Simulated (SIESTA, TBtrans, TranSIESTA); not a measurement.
# Green-function transport: 5 layers of Rh in Fe(100), on the host's in-plane sites, part 2 of 2

Aim: the magnetoresistance of 5 layers of Rh in Fe(100), on the host's in-plane sites. The current runs along the third cell vector; the first and last atoms are layers of the leads.

SIESTA 5.4.2, TranSIESTA 5.4.2 and TBtrans 5.4.2; PBE, numerical atomic orbitals (SZP), PseudoDojo norm-conserving files converted to PSML; Green functions with half-infinite leads (the session's first sound run).

So far, conductance (G₀): step 4 (transmission at zero bias, case parallel) 0.709.

**6. Self-consistent junction, 0 V, case antiparallel**

This step: PBE, numerical atomic orbitals (SZP), PseudoDojo norm-conserving files converted to PSML; open system by non-equilibrium Green functions (TranSIESTA 5.4.2).

System of this step: 5 layers of Rh in Fe(100), on the host's in-plane sites, antiparallel. The cell holds 22 atoms: 17 Fe and 5 Rh. Its edges and angles: a = 2.830 Å, b = 2.830 Å, c = 32.824 Å, α = 90.0°, β = 90.0°, γ = 90.0°. Regions: left electrode layer, 6 atoms (6 Fe); scattering region, 10 atoms (5 Fe and 5 Rh); right electrode layer, 6 atoms (6 Fe). The structure's axis is c.

Changed here: antiparallel.

DEV.fdf

```
SystemLabel DEV
NumberOfAtoms 22
NumberOfSpecies 2
%block ChemicalSpeciesLabel
  1 26 Fe
  2 45 Rh
%endblock ChemicalSpeciesLabel
LatticeConstant 1.0 Ang
%block LatticeVectors
  2.830000 0.000000 0.000000
  0.000000 2.830000 0.000000
  0.000000 0.000000 32.823665
%endblock LatticeVectors
AtomicCoordinatesFormat Ang
%block AtomicCoordinatesAndAtomicSpecies
  0.000000 0.000000 0.707500 1
  1.415000 1.415000 2.122500 1
  0.000000 0.000000 3.537500 1
  1.415000 1.415000 4.952500 1
  0.000000 0.000000 6.367500 1
  1.415000 1.415000 7.782500 1
  0.000000 0.000000 9.197500 1
  1.415000 1.415000 10.612500 1
  0.000000 0.000000 12.196866 2
  1.415000 1.415000 13.950599 2
  0.000000 0.000000 15.704332 2
  1.415000 1.415000 17.458065 2
  0.000000 0.000000 19.211798 2
  1.415000 1.415000 20.796165 1
  0.000000 0.000000 22.211165 1
  1.415000 1.415000 23.626165 1
  0.000000 0.000000 25.041165 1
  1.415000 1.415000 26.456165 1
  0.000000 0.000000 27.871165 1
  1.415000 1.415000 29.286165 1
  0.000000 0.000000 30.701165 1
  1.415000 1.415000 32.116165 1
%endblock AtomicCoordinatesAndAtomicSpecies
%block DM.InitSpin
  1 2.50
  2 2.50
  3 2.50
  4 2.50
  5 2.50
  6 2.50
  7 2.50
  8 2.50
  14 -2.50
  15 -2.50
  16 -2.50
  17 -2.50
  18 -2.50
  19 -2.50
  20 -2.50
  21 -2.50
  22 -2.50
%endblock DM.InitSpin
XC.Functional GGA
XC.Authors PBE
PAO.BasisSize SZP
PAO.EnergyShift 0.01 Ry
PAO.SplitNorm 0.15
Mesh.Cutoff 300 Ry
ElectronicTemperature 300 K
Spin polarized
MaxSCFIterations 200
SCF.MustConverge true
SCF.DM.Tolerance 0.002
SCF.H.Tolerance 0.03 eV
TS.SCF.DM.Tolerance 0.0001
TS.SCF.H.Tolerance 2.205e-04 Ry
SCF.Mixer.Method Pulay
SCF.Mixer.Weight 0.05
SCF.Mixer.History 10
WriteMullikenPop 1
%block kgrid.MonkhorstPack
  10 0 0 0.0
  0 10 0 0.0
  0 0 2 0.0
%endblock kgrid.MonkhorstPack
%block TS.Elecs
  Left
  Right
%endblock TS.Elecs
%block TS.Elec.Left
  HS ELEC.TSHS
  DM-init bulk
  chemical-potential Left
  semi-inf-direction -A3
  electrode-position 1
  bulk true
  Eta 0.0001 eV
  Out-of-core true
  tbt.Out-of-core false
%endblock TS.Elec.Left
%block TS.Elec.Right
  HS ELECR.TSHS
  DM-init bulk
  chemical-potential Right
  semi-inf-direction +A3
  electrode-position end -1
  bulk true
  Eta 0.0001 eV
  Out-of-core true
  tbt.Out-of-core false
%endblock TS.Elec.Right
%block TS.ChemPots
  Left
  Right
%endblock TS.ChemPots
%block TS.ChemPot.Left
  mu V/2
  contour.eq
    begin
      C-Left
      T-Left
    end
%endblock TS.ChemPot.Left
%block TS.Contour.C-Left
  part circle
  from -110.0 eV + V/2 to -10 kT + V/2
  points 40
  method g-legendre
%endblock TS.Contour.C-Left
%block TS.Contour.T-Left
  part tail
  from prev to inf
  points 10
  method g-fermi
%endblock TS.Contour.T-Left
%block TS.ChemPot.Right
  mu -V/2
  contour.eq
    begin
      C-Right
      T-Right
    end
%endblock TS.ChemPot.Right
%block TS.Contour.C-Right
  part circle
  from -110.0 eV - V/2 to -10 kT - V/2
  points 40
  method g-legendre
%endblock TS.Contour.C-Right
%block TS.Contour.T-Right
  part tail
  from prev to inf
  points 10
  method g-fermi
%endblock TS.Contour.T-Right
TS.Elecs.Neglect.Principal true
TS.Contours.Eq.Pole 2.5 eV
%block TS.Contours.nEq
  neq
%endblock TS.Contours.nEq
%block TS.Contour.nEq.neq
  part line
  from -|V|/2 - 5 kT to |V|/2 + 5 kT
  delta 0.02 eV
  method mid-rule
%endblock TS.Contour.nEq.neq
Diag.ParallelOverK true
SaveElectrostaticPotential true
DM.UseSaveDM true
SolutionMethod transiesta
TS.Voltage 0 eV
TS.SCF.dQ.Converge false
TS.Contours.nEq.Eta 0.005 eV
```

The run is started by

```
OMP_NUM_THREADS=1 mpirun -n 4 siesta DEV.fdf > antiparallel.scf0.out
```

Wall time 40 min (4 MPI ranks of Arm Neoverse V1, shared host); peak memory 1 GiB.

This step gave:

| Property | Result |
| --- | --- |
| orbitals | 286 |
| excess charge of the open region | 0.0239 e |

Mulliken moment by atom:

```
atom  Mulliken moment (μB)
 Fe1                  2.14
 Fe2                  2.14
 Fe3                  2.14
 Fe4                  2.14
 Fe5                  2.17
 Fe6                  2.22
 Fe7                  2.54
 Fe8                  2.90
 Rh9                  0.35
Rh10                 -0.14
Rh11                  0.00
Rh12                  0.14
Rh13                 -0.34
Fe14                 -2.89
Fe15                 -2.36
Fe16                 -2.42
Fe17                 -2.23
Fe18                 -2.17
Fe19                 -2.14
Fe20                 -2.14
Fe21                 -2.14
Fe22                 -2.14
```

The open region is not held to a fixed charge; it ends 0.024 electron over neutrality, which is small. The largest force on an atom between the electrode layers and over 3 Å from them is 1.0 eV/Å, so this geometry lies well off its minimum at this level.

**7. T(E) at 0 V, case antiparallel**

This step: PBE, numerical atomic orbitals (SZP), PseudoDojo norm-conserving files converted to PSML; open system by non-equilibrium Green functions (TBtrans 5.4.2).

TBT.fdf

```
TS.Voltage 0 eV
%block TBT.k
  18 0 0 0.0
  0 18 0 0.0
  0 0 1 0.0
%endblock TBT.k
%block TBT.Contour.line
  from -1.02 eV to 1.02 eV
  delta 0.04 eV
  method mid-rule
%endblock TBT.Contour.line
TBT.T.Bulk true
TBT.DOS.Gf true
TBT.T.Eig 0
TBT.Elecs.Eta 0.0001 eV
%include DEV.fdf
```

The run is started by

```
OMP_NUM_THREADS=1 mpirun -n 4 tbtrans TBT.fdf > antiparallel.tbt0.out
```

The job ended after 3.9 min (4 MPI ranks; peak memory 0.27 GiB).

Numbers from this step:

```
transmission of spin up   : 0.2504
transmission of spin down : 0.2434
conductance               : 0.2523 G₀
conductance per area      : 2.44e14 S/m²
thermopower               : 19.88 μV/K
```

Each spin. Transmission against energy, zero at the Fermi level:

```
energy (eV)     up   down
     -1.000  0.410  0.428
     -0.960  0.449  0.441
     -0.880  0.519  0.523
     -0.840  0.542  0.532
     -0.800  0.565  0.558
     -0.760  0.606  0.602
     -0.720  0.573  0.566
     -0.680  0.574  0.575
     -0.640  0.516  0.525
     -0.560  0.563  0.555
     -0.520  0.575  0.579
     -0.480  0.578  0.578
     -0.440  0.515  0.531
     -0.400  0.441  0.447
     -0.360  0.405  0.413
     -0.280  0.400  0.403
     -0.240  0.393  0.396
     -0.200  0.377  0.370
     -0.120  0.333  0.327
     -0.080  0.311  0.303
     -0.040  0.291  0.286
      0.000  0.250  0.243
      0.040  0.228  0.222
      0.080  0.197  0.193
      0.120  0.187  0.185
      0.200  0.162  0.164
      0.240  0.146  0.150
      0.280  0.137  0.140
      0.360  0.159  0.163
      0.400  0.171  0.168
      0.440  0.172  0.175
      0.520  0.173  0.174
      0.560  0.169  0.170
      0.640  0.223  0.224
      0.680  0.230  0.210
      0.720  0.213  0.218
      0.800  0.265  0.244
      0.840  0.295  0.292
      0.880  0.343  0.349
      0.960  0.436  0.439
      1.000  0.445  0.447
```

The conductance is 0.252 G0, 0.36 times that of the case parallel. Per area that is a resistance of 0.00410 Ω µm².

**8. Magnetoresistance**

This step: magnetoresistance from the two alignments (SIESTA post-processed).

The two alignments give the magnetoresistance, (G parallel − G antiparallel) / G antiparallel.

This step gave:

| Quantity | Value |
| --- | --- |
| conductance, parallel | 0.7091 G₀ |
| conductance, antiparallel | 0.2523 G₀ |
| magnetoresistance | 181.1 % |

**9. Results**

```yaml
conductance_parallel: 0.709 G₀
conductance_antiparallel: 0.252 G₀
magnetoresistance: 181 %
```

What this shows: Turning one lead's moments takes the conductance from 0.709 to 0.252 G0, a magnetoresistance of (0.7091 − 0.2523) / 0.2523 = 181 %. In the case parallel the junction passes 52 % of what the lead's channels allow. Its spin polarisation (up − down)/(up + down) at the Fermi level is 69 %, and it runs from 60 to 69 % within 0.08 eV. The geometry stands as built, unrelaxed; at zero bias the first case bears forces up to 1.0 eV/Å on atoms away from the electrode layers. The transverse mesh and the energy step were not refined, so the conductance is not shown to be converged. TranSIESTA warns that the electrodes have fewer than the 20 k-points along the current that it recommends. The film keeps the host's in-plane lattice and layer stacking, a strained phase that need not be stable. On a (100) face fcc and bcc stackings are joined by the ratio c/a, 1 for bcc and 1.41 for fcc; the thickest film has 1.24. Moments are collinear throughout. Of the session's 8 records, 1 is not shown: repeated electrode runs and relaxations, cycles of the same form as earlier ones, some side tests of settings, or summaries that rest on unsound runs.

[Logs are printed without paths, hosts, clocks, repeated set-up lines and the standing remarks that a program may print on its own settings, such as how far it seeks lower states.]

[Hosts, paths, dates, database ids (printed as entryN), source tags and the programs' standing remarks are cut or masked in the printed files.]
